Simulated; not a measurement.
**SnPb (model cell, started as NiAs type): phonon inputs changed**

Aim: a phonon run on SnPb (model cell, started as NiAs type) at the usual settings, then tests of other inputs against it.

Main program and level: unnamed code; DFT LDA, scalar-relativistic, plane waves, PAW; PAW set soft_1.

The structure was built from a prototype and need not be the compound's stable phase.

### Step 1. Set-up

Symmetry: P6_3/mmc, No. 194, hexagonal system. Conventional cell: a = 4.106 Å, b = 4.106 Å, c = 8.024 Å, α = 90.00°, β = 90.00°, γ = 120.00°. Pb has 6 Sn at 3.11 Å nearest. Nearest to Sn lie 6 Pb at 3.11 Å. Farther neighbours are not listed.

### Step 2. Modes at Γ

The cell comes from relaxations at this level that are not shown. The zone centre comes first: it holds the modes that light can see, as far as symmetry allows. No field response is asked, since the mesh shows no gap.

The input, input.yaml:

```yaml
crystal:
  lattice:
    - [4.1061419237, -2.9045e-06, 0.0]
    - [-2.0530684464, 3.5560246697, 0.0]
    - [0.0, 0.0, 8.0239322139]
  atoms:
    - { symbol: Pb, position: [0.0, 0.0, 0.0] }
    - { symbol: Pb, position: [0.0, 0.0, 0.5] }
    - { symbol: Sn, position: [0.3333333333, 0.6666666667, 0.25] }
    - { symbol: Sn, position: [0.6666666667, 0.3333333333, 0.75] }
kpoints:
  mp_grid: { grid: [12, 12, 6] }
hamiltonian:
  xc: lda
  pseudopotentials: { kind: paw, paw: { folder: soft_1 }, xc_functional: pbe }
scf:
  occupations: { method: methfessel_paxton, width: 0.2 }
output:
  eigenvalues: true
phonons:
  method: dfpt
```

The run is started by

```bash
> dft run input.yaml --threads 4 --pin off --max-ram 10240MiB --backend cpu --events-out ev --progress --plain --runs-dir out
```

Numbers of over 12 decimals in the logs are rounded to 6 here.

Output:

```text
Engine: dft, aarch64-unknown-linux-gnu
Pseudopotentials: kind: paw
Pseudopotential: Pb, paw, valence charge 14, recommended cutoff 420 eV (normal), soft_1/Pb.paw
Pseudopotential: Sn, paw, valence charge 14, recommended cutoff 420 eV (normal), soft_1/Sn.paw
Functional definition: SPW92
  exchange = slater_x
  correlation = pw_c
Crystal: 4 atoms, lattice volume = 117.162 Å³
Basis set: ecut = 420 eV, 2283 PW (Γ), exchange–correlation on 60×60×108 points (8 copies of the dense FFT grid, shifted against one another)
Bands: 34, of which v1, the nominal top of the filled ones, is band 28 counted from 1 (27 counted from 0)
Symmetry: 24 space group operations
k-points: 242 of 864 (irreducible under 2 space group operations, time reversal used)
Non-local potential: Pb, projectors of the file, l = 0: 2, l = 1: 2, l = 2: 2, l = 3: 1
Non-local potential: Sn, projectors of the file, l = 0: 2, l = 1: 2, l = 2: 2, l = 3: 1
PAW form: soft (Blöchl's): semilocal exchange-correlation on the pseudo side does not see the compensation charge
PAW frozen core: Pb, regenerated for the run's functional, and the local potential with it (the file was generated under x = pbe(κ = 0.804, μ = 0.219515), c = pbe(β = 0.066725))
PAW frozen core: Sn, regenerated for the run's functional, and the local potential with it (the file was generated under x = pbe(κ = 0.804, μ = 0.219515), c = pbe(β = 0.066725))
PAW one-centre angular grid: Pb, 590 points (default); XC on 64 Gauss nodes
PAW one-centre angular grid: Sn, 590 points (default); XC on 64 Gauss nodes
Initial density: superposition of atomic densities (chi_scale 0.1, normalization cell, long waves kept (reshape's long-wave potential 0.00 eV rms))
Initial wavefunctions: pseudopotential atomic-orbital guess
Functional: x = slater, c = lda
SCF iter   1: F=—  HF=-34967.392858 eV  |F-HF|=—  |Δ(HF+E_count)|=         —  Δρ=2.19e-2  dr2=1.18e0  ethr=3.10e-3  ⟨swp⟩=6.9  Hψ=37938  notcnv=0
preconditioner: auto → Kerker (q_TF=auto, 2.412 Å⁻¹)  [metal: Δε(μ)=0.011 eV  Ē_g=17.553 eV  σ=0.200 eV  W_gap=0.04  n_scr=36 (ndim 8)  ℏωp=25.7 eV  f_vac=0.000  D(μ)=2.28/eV (n_scr^D=10)]
SCF iter   2: F=—  HF=-34967.068344 eV  |F-HF|=—  |Δ(HF+E_count)|=   3.25e-1  S|Δr|=    0.00e0  Δρ=1.21e-2  dr2=3.87e-1  ethr=2.10e-3  ⟨swp⟩=2.0  Hψ=11348  notcnv=0  defer=167
SCF iter   3: F=—  HF=-34966.931737 eV  |F-HF|=—  |Δ(HF+E_count)|=   1.37e-1  S|Δr|=    0.00e0  Δρ=2.79e-3  dr2=1.82e-2  ethr=6.91e-4  ⟨swp⟩=2.4  Hψ=13431  notcnv=0  defer=167
SCF iter   4: F=—  HF=-34966.926373 eV  |F-HF|=—  |Δ(HF+E_count)|=   5.36e-3  S|Δr|=    0.00e0  Δρ=4.64e-4  dr2=4.32e-4  ethr=3.25e-5  ⟨swp⟩=2.9  Hψ=14143  notcnv=0  defer=167
SCF iter   5: F=—  HF=-34966.926299 eV  |F-HF|=—  |Δ(HF+E_count)|=   7.46e-5  S|Δr|=    0.00e0  Δρ=2.17e-4  dr2=1.21e-4  ethr=7.72e-7  ⟨swp⟩=2.0  Hψ=12270  notcnv=0  defer=167
SCF iter   6: F=—  HF=-34966.926277 eV  |F-HF|=—  |Δ(HF+E_count)|=   2.16e-5  S|Δr|=    0.00e0  Δρ=7.35e-5  dr2=8.37e-6  ethr=2.16e-7  ⟨swp⟩=3.0  Hψ=15328  notcnv=0  defer=167
SCF iter   7: F=—  HF=-34966.926272 eV  |F-HF|=—  |Δ(HF+E_count)|=   4.65e-6  S|Δr|=    0.00e0  Δρ=1.64e-5  dr2=2.18e-7  ethr=1.50e-8  ⟨swp⟩=2.5  Hψ=11798  notcnv=0  defer=167
SCF iter   8: F=—  HF=-34966.926275 eV  |F-HF|=—  |Δ(HF+E_count)|=   2.44e-6  S|Δr|=    0.00e0  Δρ=3.43e-6  dr2=2.37e-8  ethr=3.89e-10  ⟨swp⟩=2.2  Hψ=11281  notcnv=0  defer=167
SCF iter   9: F=—  HF=-34966.926275 eV  |F-HF|=—  |Δ(HF+E_count)|=   3.14e-9  S|Δr|=    0.00e0  Δρ=9.94e-7  dr2=2.15e-9  ethr=4.23e-11  ⟨swp⟩=2.0  Hψ=12377  notcnv=0  defer=167
SCF iter  10: F=—  HF=-34966.926275 eV  |F-HF|=—  |Δ(HF+E_count)|=  4.29e-10  S|Δr|=    0.00e0  Δρ=2.99e-7  dr2=1.38e-10  ethr=3.85e-12  ⟨swp⟩=2.0  Hψ=12306  notcnv=0  defer=167
SCF iter  11: F=-34966.926275 eV  HF=-34966.926275 eV  |F-HF|=7.28e-12  |Δ(HF+E_count)|=  1.46e-11  S|Δr|=    0.00e0  Δρ=6.62e-8  dr2=5.78e-12  ethr=1.00e-12  ⟨swp⟩=9.5  Hψ=47387  notcnv=0
SCF 1 converged in 11 iterations: F = -34966.926275 eV  dr2 = 5.78e-12
  greatest PAW one-centre occupation: 0.992 electrons in one spin orbital (limit 2), on the Sn atom at site 3 (counted from 0), in its partial waves of l = 2
DFPT response loops at Γ: preconditioner auto → Kerker (q_TF=auto, 2.412 Å⁻¹) (partly filled bands, converged f_vac=0.000); β = 1.00, the filter's whole step (`scf.mixing.beta` (0.50) is not read by the response loops under this deck's `scf.mixing.preconditioner`; to damp them name `kerker` or `kerker_dos`, under which they read `scf.mixing.beta`, and type it under 1.00, their step now; both keys bind the ground state too); Broyden in place of MSR1
SCF converged after 11 iterations
Stability not checked: this state was not tested for a lower state beside it, because cold or Methfessel-Paxton smearing, or corrected tetrahedra, fill the levels in a way that the test cannot read (fill_not_monotonic; see scf.lower_state_search)
Free energy (F): -34966.926275 eV
Harris-Foulkes:  -34966.926275 eV  (|F-HF|=7.28e-12)
Internal energy: -34966.922805 eV  (E = F + TS)
E sigma→0 (E₀):  -34966.925408 eV
Entropy (-TS):   -0.003470 eV (-0.867 meV/atom)
Fermi energy:    10.295929 eV
--- Per-component energies (eV) ---
  E_band       = -265.282420
  E_kinetic    = 928.181329
  E_local      = -4177.188743  (includes V_loc(G=0)·N_el)
  E_nonlocal   = 918.381009
  E_hartree    = 1851.721603
  E_xc         = -659.311938
  E_vxc        = -440.777814  (∫ρ·V_xc dr)
  E_paw        = -28631.094482  (= ΣΔE_a)
  E_vpaw       = -1197.322008  (= ΣTr[D̂ρ^β])
  E_aug_tail   = 0.000535  (compensation charges beyond the density's cutoff)
  E_ewald      = -5198.306653
  E_core_change = 0.694534  (= ΣΔE_core)
  E_smearing   = -0.003470  (= −TS)
  E_closure    = -0.000000  (closes the sum)
  Σ components = -34966.926275   (vs F -34966.926275, Δ=0.00e0)
--- Band table (eV; the first three rows and the last of 242) ---
  k-point 0: bands = [... 24 lower, 8.9055, 11.0810, 11.0810, 12.5193, 12.5193, 13.3319, 13.3319, 13.4350, ... 2 higher]
  k-point 1: bands = [... 24 lower, 9.6188, 11.1427, 11.1427, 12.3225, 12.3225, 12.9755, 13.5023, 13.5023, ... 2 higher]
  k-point 2: bands = [... 24 lower, 10.6554, 11.3226, 11.3226, 11.9592, 11.9592, 12.3242, 13.8080, 13.8080, ... 2 higher]
  k-point 241: bands = [... 24 lower, 7.2011, 7.2011, 8.1929, 8.1929, 10.9369, 10.9369, 11.9582, 11.9582, ... 2 higher]
--- Phonons (Γ-DFPT): 4 representative perturbations + reference, on 242 of 864 k-points (Σ response iterations 12) ---
  k mesh reduced under 2 symmetry operations, with k and −k counted as one. Each operation leaves every solved perturbation unchanged. A smaller set is not used because it would not reduce the number of displacements times k-points to solve
  ASR residual: 1.171e-4 → 0.000e0 eV/Å²; symmetrization residual: 1.095e-4 eV/Å²
  ASR residual per site (eV/Å²): 1.17e-4 1.17e-4 1.14e-4 1.14e-4
  Γ frequencies (cm⁻¹): 0.00 0.00 0.00 54.39 54.39 70.60 80.60 80.60 96.92 96.92 97.45 117.81
  non-analytic LO–TO correction: not included (Born effective charges unavailable; polar crystals: no LO–TO splitting at Γ)
```

Run time: 2.1 min. Hardware: 4 threads of Arm Neoverse V1, shared host; peak memory 2.9 GiB; 7.9 min of CPU time.

This step gave:

- volume per atom: 29.29 Å³
- gap on the k-mesh: 0 eV
- sum-rule residual before enforcement: 1.17e-4 eV/Å²
- point group: 6/mmm
- highest optical mode at the zone centre (no LO-TO term): 117.8 cm⁻¹
- lowest optical zone-centre mode: 54.39 cm⁻¹

Patterns of degenerate modes are one choice out of their space. Modes at Γ, with each element's share of the kinetic energy:

```csv
mode,frequency (cm⁻¹),symmetry,Pb %,Sn %
1,0.0,acoustic,64,36
2,0.0,acoustic,64,36
3,0.0,acoustic,64,36
4,54.4,E2u,100,0
5,54.4,E2u,100,0
6,70.6,B2u,100,0
7,80.6,E2g,0,100
8,80.6,E2g,0,100
9,96.9,E1u,36,64
10,96.9,E1u,36,64
11,97.5,B1g,0,100
12,117.8,A2u,36,64
```

Displacements in mode 4 (54.4 cm⁻¹), the largest set to 1:
```
Pb1 -1.00 -0.89  0.00
Pb2  1.00  0.89  0.00
Sn3  0.00  0.00  0.00
Sn4  0.00  0.00  0.00
```

Displacements in mode 11 (97.5 cm⁻¹), the largest set to 1:
```
Pb1  0.00  0.00  0.00
Pb2  0.00  0.00  0.00
Sn3  0.00  0.00  1.00
Sn4  0.00  0.00 -1.00
```

Before it was imposed, the acoustic sum rule was missed by 1.2e-4 eV/Å². Small misses are needed for a sound result but don't prove that mesh and cutoff are converged. The lowest optical mode is real, 54.4 cm⁻¹.

### Step 3. Phonons on a q mesh

Stability and thermal properties need the whole zone. Linear response on a 3×3×2 q mesh gives force constants as far as a supercell of that size would.

Edit input.yaml of step 2 so:

```diff
@@ -21 +21,9 @@
   method: dfpt
+  qmesh: [3, 3, 2]
+  temperatures: { t_max: 1000, t_step: 50 }
+  qpath:
+    path:
+      - [[0.0, 0.0, 0.0], [0.5, 0.0, 0.0], [0.33333333, 0.33333333, 0.0], [0.0, 0.0, 0.0], [0.0, 0.0, 0.5], [0.5, 0.0, 0.5], [0.33333333, 0.33333333, 0.5], [0.0, 0.0, 0.5]]
+      - [[0.5, 0.0, 0.5], [0.5, 0.0, 0.0]]
+      - [[0.33333333, 0.33333333, 0.5], [0.33333333, 0.33333333, 0.0]]
+    npoints: 10
```

Output:

```text
Warning: phonons: the dynamical matrix that this run interpolates holds no multipole term above the dipole-dipole one, and a site of this crystal is no centre of inversion, so its interpolated transverse optical and acoustic branches and sound speeds can stay off near Gamma, and the density of states and the thermodynamics with them. What a run solves at a wave vector of phonons.qpoints, Gamma apart, where the deck admits one, is free of this, and under fd what a larger phonons.supercell samples
[...]
Crystal: 4 atoms, lattice volume = 117.162 Å³
Basis set: ecut = 420 eV, 2283 PW (Γ), exchange–correlation on 60×60×108 points (8 copies of the dense FFT grid, shifted against one another)
Bands: 34, of which v1, the nominal top of the filled ones, is band 28 counted from 1 (27 counted from 0)
Symmetry: 24 space group operations
k-points: 76 of 864
[...]
SCF iter   1: F=—  HF=-34967.392889 eV  |F-HF|=—  |Δ(HF+E_count)|=         —  Δρ=2.19e-2  dr2=1.18e0  ethr=3.10e-3  ⟨swp⟩=6.9  Hψ=11872  notcnv=0
[...]
SCF iter  11: F=-34966.926275 eV  HF=-34966.926275 eV  |F-HF|=1.46e-11  |Δ(HF+E_count)|=    0.00e0  S|Δr|=    0.00e0  Δρ=6.62e-8  dr2=5.79e-12  ethr=1.00e-12  ⟨swp⟩=9.7  Hψ=14879  notcnv=0
SCF 1 converged in 11 iterations: F = -34966.926275 eV  dr2 = 5.79e-12
[...]
iter 1 solved again at ethr=1.52e-7 eV; its pass at ethr=3.10e-3 eV (dr2=8.52e-5 eV) is discarded
SCF iter   1: F=—  HF=-34966.926274 eV  |F-HF|=—  |Δ(HF+E_count)|=         —  Δρ=6.42e-7  dr2=8.49e-10  ethr=1.52e-7  ⟨swp⟩=3.9  Hψ=19787  notcnv=0
eigensolver tolerance schedule: the retry pair's looser diagonalisation over-reported the residual by 100339.48 of it (diagonalisation noise at an unbounded share of the residual, at the tolerance the schedule requests for it); recorded, not acted on — ethr = c·dr2/N_el stays at c = 1.0e-1
[...]
SCF iter   2: F=—  HF=-34966.926275 eV  |F-HF|=—  |Δ(HF+E_count)|=   5.10e-7  S|Δr|=    0.00e0  Δρ=3.69e-7  dr2=2.04e-10  ethr=1.52e-12  ⟨swp⟩=4.1  Hψ=7107  notcnv=0
[...]
SCF iter   5: F=-34966.926275 eV  HF=-34966.926275 eV  |F-HF|=0.00e0  |Δ(HF+E_count)|=  3.64e-11  S|Δr|=    0.00e0  Δρ=4.22e-8  dr2=3.78e-12  ethr=1.00e-12  ⟨swp⟩=4.7  Hψ=7337  notcnv=0
SCF 2 converged in 5 iterations: F = -34966.926275 eV  dr2 = 3.78e-12
phonons: the bands overlap, so this run is a metal and interpolates without the dipole-dipole term. If the crystal is really an insulator or semiconductor, its LO-TO splitting is missing
NSCF: frozen V_eff on 76 k-points
[...]
DFPT response loops at q = (0, 0, 0) (fractional): preconditioner auto → Kerker (q_TF=auto, 2.412 Å⁻¹) (partly filled bands, converged f_vac=0.000); β = 1.00, the filter's whole step (`scf.mixing.beta` (0.50) is not read by the response loops under this deck's `scf.mixing.preconditioner`; to damp them name `kerker` or `kerker_dos`, under which they read `scf.mixing.beta`, and type it under 1.00, their step now; both keys bind the ground state too); Broyden in place of MSR1
[...]
SCF converged after 11 iterations
[...]
Free energy (F): -34966.926275 eV
[...]
Internal energy: -34966.922805 eV  (E = F + TS)
E sigma→0 (E₀):  -34966.925408 eV
Entropy (-TS):   -0.003470 eV (-0.867 meV/atom)
Fermi energy:    10.295929 eV
[...]
--- Band table (eV; the first three rows and the last of 76) ---
  k-point 0: bands = [... 24 lower, 8.9055, 11.0810, 11.0810, 12.5193, 12.5193, 13.3319, 13.3319, 13.4350, ... 2 higher]
  k-point 1: bands = [... 24 lower, 9.6188, 11.1427, 11.1427, 12.3225, 12.3225, 12.9755, 13.5023, 13.5023, ... 2 higher]
  k-point 2: bands = [... 24 lower, 10.6554, 11.3226, 11.3226, 11.9592, 11.9592, 12.3242, 13.8080, 13.8080, ... 2 higher]
  k-point 75: bands = [... 24 lower, 6.6112, 6.6112, 8.7202, 8.7202, 10.4346, 10.4346, 11.1137, 11.1137, ... 2 higher]
--- Phonons (Γ-DFPT): 4 representative perturbations + reference (Σ response iterations 12) ---
  ASR residual: 6.017e-5 → 0.000e0 eV/Å²; symmetrization residual: 5.730e-5 eV/Å²
  ASR residual per site (eV/Å²): 3.89e-5 3.89e-5 6.02e-5 6.02e-5
[...]
--- Phonons (arbitrary-q DFPT): 6 irreducible q on the 3×3×2 mesh ---
  q = [0.0000, 0.0000, 0.0000] (star 1, of the zone-centre solve; hermiticity 2.87e-5, symmetrization 1.53e-6): -0.00 0.00 0.00 54.39 54.39 70.60 80.60 80.60 96.92 96.92 97.45 117.81
  q = [0.0000, 0.0000, -0.5000] (star 1, 4 solved perturbations in 908 linear systems a pass and spin channel, the states on 436 of 864 k-point pairs; hermiticity 1.50e-5, symmetrization 1.59e-6): 35.40 35.40 35.40 35.40 51.57 51.57 88.61 88.61 88.61 88.61 92.60 92.60
[...]
sum rule: each row above includes the acoustic sum rule's correction from the zone centre's row sums; it moved no ω² by more than (0.37 cm⁻¹)²
  mesh force constants: q→R imaginary residual 0.00e0; ASR residual 6.017e-5 → 0.000e0 eV/Å²; symmetrization residual 4.885e-15 eV/Å²
  interpolated dispersion: 93 rows × 12 modes
  density of states and harmonic sums: on the 18×18×8 q-mesh, interpolated from the force constants of a 3×3×2 supercell (no non-analytic term)
  largest difference from the sums on the solved wave vectors: F 6.09e-2 eV, S 7.37e-5 and C_V 1.29e-5 eV/K
  zero-point energy: 0.049254 eV/cell   skipped modes (ω ≤ 0): 124, of them read as no rigid motion or as one in doubt: 121 (6.833e-1 modes/cell left out, lowest -25.10 cm⁻¹)   left out of the sums: 5.70e-2 of the cell's modes: C_V's classical limit lies that fraction below 3 k_B per atom; for a crystal, a wire or a layer, F and S can be off by more, and a phonons.interpolated_qmesh denser along its periods is the remedy for the sampling
```

It took 26 min on 4 threads; peak memory 6 GiB.

Numbers from this step:

```yaml
sum_rule_residual_before_enforcement: 6.02e-5 eV/Å²
lowest_frequency_on_the_path: -25.10 cm⁻¹
highest_frequency_on_the_path_or_at_a_solved_wavevector: 117.8 cm⁻¹
lowest_mode_on_the_q_mesh_acoustic_modes_at_gamma_apart: -24.74 cm⁻¹
```

Frequencies (cm⁻¹) solved at each irreducible wavevector; negative means imaginary. Frequencies by wavevector, by row:

```csv
q in reciprocal lattice units,star,mode 1,mode 2,mode 3,mode 4,mode 10,mode 11,mode 12
0 0 0,1,0,0,0,54.4,96.9,97.5,117.8
0 0 -0.5,1,35.4,35.4,35.4,35.4,88.6,92.6,92.6
0 0.3333 0,6,-14.3,8.8,20.1,53.8,99.3,101.7,109.3
0 0.3333 -0.5,6,21.7,21.7,37.1,37.1,95.1,110.1,110.1
0.3333 0.3333 0,2,-24.7,40.3,40.3,43,101.7,101.7,113.1
0.3333 0.3333 -0.5,2,-18.8,-18.8,37.2,37.2,102.2,111.6,111.6
```

Symmetry leaves 6 wavevectors to solve. The lowest mode among them, the acoustic zeros apart, lies at q = (0.333, 0.333, 0) and is imaginary, 24.7i cm⁻¹, so the energy falls along it.

### Step 4. Test: a path without a q mesh

The change under test: a path without a q mesh. Against the base run the input also has a cap on SCF iterations.

This step: DFT LDA, scalar-relativistic, plane waves, PAW.

input.yaml, the sections that differ from step 3:

```yaml
scf:
  occupations: { method: methfessel_paxton, width: 0.2 }
  max_iter: 60
phonons:
  method: dfpt
  qpath: { path: [[0, 0, 0], [0.5, 0, 0]], npoints: 10 }
# crystal, kpoints, hamiltonian, output: as in step 3
```

Output:

```text
Error: invalid value for `phonons.qpath`: set with method: dfpt but no qmesh — the dispersion is interpolated from the force constants that qmesh's solves give; without qmesh the run has at most the zone centre's force constants, and it interpolates nothing from them; set qmesh ([4, 4, 4], say), the mesh of wave vectors that is solved, alongside qpath
```

Wall time 0.02 s (4 threads); peak memory 0.031 GiB.

The program refused the input before any cycle.

The program's message: “Error: invalid value for `phonons.qpath`: set with method: dfpt but no qmesh — the dispersion is interpolated from the force constants that qmesh's solves give; without qmesh the run has at most the z …”

The fault put into the input: a path without a q mesh.

[end of part 1 of 2]

[Logs are printed without paths, hosts, clocks, repeated set-up lines and the standing remarks that a program may print on its own settings, such as how far it seeks lower states.]

[Hosts, paths, dates, database ids (printed as entryN), source tags and the programs' standing remarks are cut or masked in the printed files.]
